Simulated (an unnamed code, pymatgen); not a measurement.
# What does CsMg4Cu2Ag look like in a diffractometer?

```
sample
1.0
    4.4640386800     0.0000000000     0.0000000000
    0.0000000000     5.7125983000     0.0000000000
    0.0000000000     0.0000000000    18.1146585200
Cs Ag Cu Mg
2 2 4 8
Direct
0.00000000 0.50000000 0.28097000
0.00000000 0.00000000 0.78097000
0.50000000 0.50000000 0.10636000
0.50000000 0.00000000 0.60636000
0.50000000 0.27344000 0.47586000
0.50000000 0.72656000 0.47586000
0.50000000 0.77344000 0.97586000
0.50000000 0.22656000 0.97586000
0.50000000 0.00000000 0.13716000
0.00000000 0.00000000 0.41996000
0.00000000 0.75276000 0.06072000
0.00000000 0.24724000 0.06072000
0.50000000 0.50000000 0.63716000
0.00000000 0.50000000 0.91996000
0.00000000 0.25276000 0.56072000
0.00000000 0.74724000 0.56072000
```

A made-up structure: cell and coordinates come from a PBE relaxation of a made-up starting structure.

Q: Which lines appear with X-rays of λ = 0.4592 Å between 0° and 13°, and how strong are they (lines of intensity 1 or more; no thermal factor)?

```
2θ (°)   d (Å)      I  hkl
 2.905  9.0573   50.5  002
 4.831  5.4481   87.2  011
 5.812  4.5287   11.7  004
 5.896  4.4640    4.4  100
 6.343  4.1498    3.6  013
 6.574  4.0041   95.5  102
 7.625  3.4530   13.6  111
 8.283  3.1792   27.5  104
 8.608  3.0595   48.4  015
 8.665  3.0394  100.0  113
 8.723  3.0191   36.0  006
 9.221  2.8563    3.8  020
 9.670  2.7241   37.1  022
10.440  2.5237    1.7  115
10.535  2.5009   16.3  106
10.907  2.4159   17.4  024
10.952  2.4059    3.9  120
11.179  2.3572    5.9  017
11.333  2.3253   59.5  122
11.639  2.2643    1.3  008
11.809  2.2320   38.7  200
12.163  2.1672    3.3  202
12.407  2.1247   62.5  124
12.648  2.0845   13.8  117
12.706  2.0749   16.6  026
12.765  2.0654   16.2  211
```

The strongest lines are 113 at 8.66°, 102 at 6.57° and 011 at 4.83°. These are simulated lines (pymatgen; kinematic powder X-ray diffraction, neutral independent atoms without anomalous dispersion, Lorentz-polarisation factor of an unpolarised beam without monochromator).

Intensity goes as |F|² × multiplicity × Lorentz-polarisation factor, with F = Σ f exp(−B s²) × Σ exp 2πi(hx + ky + lz) over the elements, s = sin θ/λ (f in electrons):

| hkl | s (Å⁻¹) | Cs: f·T × phase sum | Ag: f·T × phase sum | Cu: f·T × phase sum | Mg: f·T × phase sum | abs F | m | LP | I |
| --- | --- | --- | --- | --- | --- | --- | --- | --- | --- |
| 113 | 0.165 | 46.29 × (-1.10+1.67i) | 40.31 × (-0.84+1.81i) | 24.86 × (-0.53+0.26i) | 9.27 × (1.60+1.00i) | 185.8 | 8 | 347.5 | 100.0 |
| 015 | 0.163 | 46.36 × (1.65-1.13i) | 40.37 × (1.96+0.40i) | 24.90 × (0.43-0.40i) | 9.29 × (0.81-0.60i) | 181.5 | 4 | 352.1 | 48.4 |
| 102 | 0.125 | 49.03 × (-1.85-0.76i) | 42.61 × (-0.46-1.95i) | 26.25 × (-3.82+1.20i) | 9.97 × (4.27-0.90i) | 194.5 | 4 | 605.4 | 95.5 |

For 113, |F| is 54 % of what all atoms in phase would give; for 015 it is 52 %.

Measured cost of the runs behind these results (CsMg4Cu2Ag), all on 4 threads of Intel Xeon Platinum 8581C at 2.10GHz (Emerald Rapids), shared host:

| program | run | level | atoms | k-mesh | cutoff | wall time |
| --- | --- | --- | --- | --- | --- | --- |
| pymatgen | X-ray powder pattern | – | – | – | – | 1.5 s |
| unnamed code | cell relaxation | PBE, spin-polarised | 8 | 5×5×5 | 420 eV | 7.8 min |

[Logs are printed without paths, hosts, clocks, repeated set-up lines and the standing remarks that a program may print on its own settings, such as how far it seeks lower states.]

[A formula made up here can match a known compound.]
